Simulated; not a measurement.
## 1T-SnSe2 bilayer, AB: dipole of the cell against applied field, fitted and tested on a withheld row

System: 1T-SnSe2 bilayer, AB, 4 Se and 2 Sn in the cell. Cell as run: a = 3.828, b = 3.828, c = 27.421 Å, angles 90.0, 90.0, 120.0°, 6 atoms. From the study “1T-SnSe2 bilayer (AB) in a perpendicular field”.

Method: plane-wave DFT, PBE-D3(BJ), built-in PAW; response to a field along the normal, atoms held. The program's warnings: xc potential rough in thin density. Semilocal functionals give gaps that are too small, and excitons are not included. Spin-orbit coupling is left out, which matters for the bands of elements this heavy.

Results; the value marked ? is withheld:

| applied field (V/Å) | dipole of the cell (e·Å) |
| --- | --- |
| -0.05 | ? |
| 0 | 0.0000 |
| 0.05 | 0.0376 |
| 0.1 | 0.0751 |
| 0.2 | 0.1502 |
| 0.3 | 0.2255 |

What dipole of the cell should the row at applied field = -0.05 V/Å hold? Fit a suitable law to the other rows.

**Law.** In a weak field the induced dipole is proportional to the field, so the points should lie on a straight line whose intercept is the permanent dipole. In symbols, p = c0 + c1 F, with dipole of the cell in e·Å.

**Fit.** Least squares on 5 rows: the means are 0.13 for F and 0.09768 for the value; the sums about the means are Sxx = 0.058 and Sxy = 0.043588. So c1 = Sxy/Sxx = 0.751517 and c0 = 0.09768 − c1 × 0.13 = -1.7241e-5.

| applied field (V/Å) | computed | fit | computed − fit |
| --- | --- | --- | --- |
| 0 | 0.0000 | -0.00002 | 0.00002 |
| 0.05 | 0.0376 | 0.03756 | 0.00004 |
| 0.1 | 0.0751 | 0.07513 | -0.00003 |
| 0.2 | 0.1502 | 0.15029 | -0.00009 |
| 0.3 | 0.2255 | 0.22544 | 0.00006 |

The slope, 0.752 e Å²/V, is the response of the cell; times 14.40 eV Å it is a polarisability volume α of 10.8 Å³. Over the cell's area of 12.69 Å², 4πα/A = 10.7 Å, which in a slab model is d (1 − 1/ε).

**Prediction.** At applied field = -0.05 V/Å the law predicts -0.03759 e·Å. The computed value is -0.0376 e·Å, within one unit of its last digit of the prediction. The row lies beyond the fitted rows, so this is an extrapolation. The miss is of the size of the rounding of the printed values.

Wall times in the study that this comes from, which may hold more runs than are used here (PBE-D3(BJ), SnSe2, 6 atoms, k-mesh 12×12×1, cutoff 420 eV), all on 4 threads of Intel Xeon 6975P-C (Granite Rapids), shared host:

| run | runs | wall time |
| --- | --- | --- |
| SCF, bands and DOS | 2 | 20 to 23 s each |
| SCF and bands | 4 | 12 to 14 s each |

[Hosts, paths, dates, database ids (printed as entryN), source tags and the programs' standing remarks are cut or masked in the printed files.]

[Maps of the electrostatic potential energy from the program leave out the sawtooth potential of an applied field or a dipole correction, so their vacuum need not be flat; planar profiles and work functions include it.]
